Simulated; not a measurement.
# What SrZrO3 (model cell, started as cubic perovskite with Zr in the octahedra) distorts into, part 2 of 2

Which phase does SrZrO3 (model cell, started as cubic perovskite with Zr in the octahedra) fall into along its unstable mode, and how much energy does it gain?

DFT LDA, scalar-relativistic, plane waves, PAW; PAW set soft_1.

So far. Step 5 (Energy along the mode, all amplitudes (two of the runs …): The lowest of the steps tried is at 0.45 Å, 49.8 meV/atom below the parent; the bottom of the well need not coincide with a step. Step 7 (The new phase in its own primitive cell): The largest force component left is 0.27 meV/Å and the pressure is 0.001 GPa, within the tolerances set. The cell now holds 13.34 Å³/atom. The relaxed cell has a, b, c = 5.739, 8.060, 5.769 Å (conventional setting).

The structure was built from a prototype and need not be the compound's stable phase.

## Step 8: Modes of the new phase, k-mesh 6×6×6

A relaxed structure may still be a saddle point, so its zone-centre modes are computed. The response to a homogeneous field gives the Born charges and the dielectric tensor.

input.yaml reads:

```yaml
crystal:
  lattice:
    - [-2.8697374246, 4.0299300197, 2.8846798034]
    - [2.8697374246, -4.0299300197, 2.8846798034]
    - [2.8697374246, 4.0299300197, -2.8846798034]
  atoms:
    - { symbol: Sr, position: [0.7624226298, 0.0124226298, 0.75] }
    - { symbol: Sr, position: [0.2375773702, 0.9875773702, 0.25] }
    - { symbol: Zr, position: [0.5, 0.5, 0.0] }
    - { symbol: Zr, position: [0.0, 0.5, 0.5] }
    - { symbol: O, position: [0.662001305, 0.412001305, 0.25] }
    - { symbol: O, position: [0.337998695, 0.587998695, 0.75] }
    - { symbol: O, position: [0.7990293406, 0.0, 0.2990293406] }
    - { symbol: O, position: [0.2009706594, 0.0, 0.7009706594] }
    - { symbol: O, position: [0.2009706594, 0.5, 0.2009706594] }
    - { symbol: O, position: [0.7990293406, 0.5, 0.7990293406] }
kpoints:
  mp_grid: { grid: [6, 6, 6] }
hamiltonian:
  xc: lda
  pseudopotentials: { kind: paw, paw: { folder: soft_1 }, xc_functional: pbe }
scf:
  occupations: { method: fixed }
output:
  eigenvalues: true
phonons:
  method: dfpt
  dielectric: true
  rigid_motions: translations
```

The run is started by

```sh
$ dft run input.yaml --threads 4 --pin off --max-ram 16384MiB --backend cpu --events-out ev --progress --plain --runs-dir out
```

The job ended after 3.5 min (4 threads of Intel Xeon 6975P-C (Granite Rapids), shared host; peak memory 3.1 GiB; 14 min of CPU time).

Numbers from this step:

- sum-rule residual before enforcement: 1.55e-4 eV/Å²
- miss of the charge sum rule: 3.29e-5 e
- point group: mmm
- highest optical mode at the zone centre (no LO-TO term): 804.8 cm⁻¹
- lowest optical zone-centre mode: 72.88 cm⁻¹
- mean high-frequency dielectric constant: 4.652
- largest Born charge (third of the trace): 5.918 e
- mean static dielectric constant: 42.29
- top of the zone-centre spectrum with the field: 804.8 cm⁻¹

Without the LO-TO term. Patterns of degenerate modes are one choice out of their space. The modes at Γ (shares of kinetic energy by element, %):

```
mode  frequency (cm⁻¹)  symmetry  Sr %  Zr %  O %
   1               0.0  acoustic    39    40   21
   2               0.0  acoustic    39    40   21
   3               0.0  acoustic    39    40   21
   4              72.9       B2g    50     0   50
   5              74.0       B3u    37     4   59
   6             105.6       B1g     0     0  100
   7             137.9       B3g    99     0    1
   8             149.8       B2u    60    17   24
   9             154.2       B2g    49     0   51
  10             156.9        Ag    97     0    3
  11             179.0       B1u    59    33    8
  12             189.7       B3u    21    12   67
  13             199.4       B2u     1    53   45
  14             217.5       B3u     3    41   55
  15             220.1        Au     0    10   90
  16             227.7       B1u     1    40   59
  17             281.1        Ag     3     0   97
  18             285.3       B1u     1    41   58
  19             314.7        Au     0    90   10
  20             330.9       B2u     1    88   12
  21             344.2       B1u     1    44   56
  22             370.5       B2g     1     0   99
  23             382.8       B3g     1     0   99
  24             416.4        Ag     0     0  100
  25             502.6       B2u     0     2   98
  26             513.9       B3u     0     3   97
  27             542.8       B1u     0     2   98
  28             567.2       B3g     0     0  100
  29             575.8       B1g     0     0  100
  30             804.8       B3g     0     0  100
```

Displacements in mode 4 (72.9 cm⁻¹), the largest set to 1:
```
Sr1 -0.50  0.00  0.00
Sr2  0.50  0.00  0.00
Zr3  0.00  0.00  0.00
Zr4  0.00  0.00  0.00
O5   1.00  0.00  0.00
O6  -1.00  0.00  0.00
O7   0.00 -0.43  0.00
O8   0.00  0.43  0.00
O9   0.00 -0.43  0.00
O10  0.00  0.43  0.00
```

Displacements in mode 30 (804.8 cm⁻¹), the largest set to 1:
```
Sr1  0.00  0.00  0.00
Sr2  0.00  0.00  0.00
Zr3  0.00  0.00  0.00
Zr4  0.00  0.00  0.00
O5   0.00  1.00  0.00
O6   0.00 -1.00  0.00
O7   0.80  0.00  0.77
O8  -0.80  0.00 -0.77
O9   0.80  0.00 -0.77
O10 -0.80  0.00  0.77
```

Optical modes at the zone centre, without and with the macroscopic field of the longitudinal modes; each column is sorted by frequency, so a row need not hold one and the same mode. Modes with and without the field, by row:

```
rank among optical modes  no field (cm⁻¹)  q along (1, 0, 0) (cm⁻¹)  q along (0, 1, 0) (cm⁻¹)  q along (0, 0, 1) (cm⁻¹)
                       1             72.9                      72.9                      72.9                      72.9
                       2               74                     105.6                        74                        74
                       3            105.6                     120.9                     105.6                     105.6
                       4            137.9                     137.9                     137.9                     137.9
                       5            149.8                     149.8                     154.2                     149.8
                       6            154.2                     154.2                     156.9                     154.2
                       7            156.9                     156.9                     159.4                     156.9
                       8              179                       179                       179                     180.2
                       9            189.7                     190.1                     189.7                     189.7
                      10            199.4                     199.4                     217.5                     199.4
                      11            217.5                     220.1                     220.1                     217.5
                      12            220.1                     227.7                     227.7                     220.1
                      13            227.7                     281.1                     281.1                     281.1
                      14            281.1                     285.3                     285.3                     283.6
                      15            285.3                     314.7                       297                     311.7
                      16            314.7                     330.9                     314.7                     314.7
                      17            330.9                     344.2                     344.2                     330.9
                      18            344.2                     360.9                     370.5                     370.5
                      19            370.5                     370.5                     382.8                     382.8
                      20            382.8                     382.8                     398.1                     416.4
                      21            416.4                     416.4                     416.4                     434.4
                      22            502.6                     502.6                     513.9                     502.6
                      23            513.9                     542.8                     542.8                     513.9
                      24            542.8                     567.2                     567.2                     567.2
                      25            567.2                     575.8                     575.8                     575.8
                      26            575.8                     723.3                     710.2                     734.7
                      27            804.8                     804.8                     804.8                     804.8
```

Born charge (rows field, columns displacement) (e), principal values of the symmetric part by kind of site:

```
atom  atoms with these values    low  middle   high   mean
 Sr1                        2   2.37    2.48   2.62   2.49
 Zr3                        2   5.78    5.84   6.13   5.92
  O5                        2  -4.59   -2.09  -1.74  -2.80
  O7                        4  -4.62   -1.91  -1.89  -2.80
```

In full for O7:

```
-3.26  0.00 -1.39
 0.00 -1.89  0.00
-1.33  0.00 -3.26
```

High-frequency dielectric tensor:

```
4.61 0.00 0.00
0.00 4.65 0.00
0.00 0.00 4.70
```

Static dielectric tensor (ions relaxed, fixed cell):

```
67.42  0.00  0.00
 0.00 33.74  0.00
 0.00  0.00 25.72
```

Transverse modes. Infrared lines, with heights relative to the strongest:

```
position (cm⁻¹)  relative intensity
             73                 0.0
             74                  30
            106                 0.0
            138                 0.0
            150                  21
            154                 0.0
            157                 0.0
            179                 2.9
            190                 1.0
            199                  84
            218                  78
            220                 0.0
            228                 100
            281                 0.0
            285                 1.8
            315                 0.0
            331                  22
            344                  31
            370                 0.0
            383                 0.0
            416                 0.0
            503                  71
            514                  86
            543                  68
            567                 0.0
            576                 0.0
            805                 0.0
```

Before it was imposed, the acoustic sum rule was missed by 1.5e-4 eV/Å² and the charge sum rule by 3.3e-5 e. Small misses are needed for a sound result but don't prove that mesh and cutoff are converged. The lowest optical mode is real, 72.9 cm⁻¹.

## Step 9: Outcome

```yaml
unstable_mode_of_the_parent: q = (-0.5, -0.5, -0.5), 195i cm⁻¹
depth_at_the_lowest_point_sampled: 49.8 meV/atom
largest_atomic_shift_at_that_point: 0.45 Å
space_group_reached_within_0p01_a: Imma
energy_gained_over_the_parent_first_relaxation_on_the_mesh_of_the_frozen_mode: 62.2 meV/atom
volume_per_atom_phase_reached: 13.3 Å³
gap_on_the_k_mesh_phase_reached: 3.63 eV
lowest_optical_zone_centre_mode_phase_reached: 72.9 cm⁻¹
highest_optical_mode_at_the_zone_centre_no_lo_to_term_phase_reached: 805 cm⁻¹
```

What this shows: Along this mode the structure falls into Imma, 62.2 meV/atom below the parent. At the parent's cell the well is 49.75 meV/atom deep on the steps tried, with its lowest point at a shift of 0.45 Å. Relaxing atoms and cell changes the gain by +12.48 meV/atom against the lowest step (energies at zero smearing). The new phase has no imaginary mode at the zone centre of its cell; other wavevectors were not checked. Of the 4 patterns followed to their end from this parent, this one reaches the lowest energy. Each path keeps the symmetry of its pattern, so a lower phase may lie along a pattern not tried. The PAW files were made for PBE and serve the other functionals too. The starting cell was built on a prototype and not taken from a measurement, so the phase need not exist.

[Logs are printed without paths, hosts, clocks, repeated set-up lines and the standing remarks that a program may print on its own settings, such as how far it seeks lower states.]

[Hosts, paths, dates, database ids (printed as entryN), source tags and the programs' standing remarks are cut or masked in the printed files.]
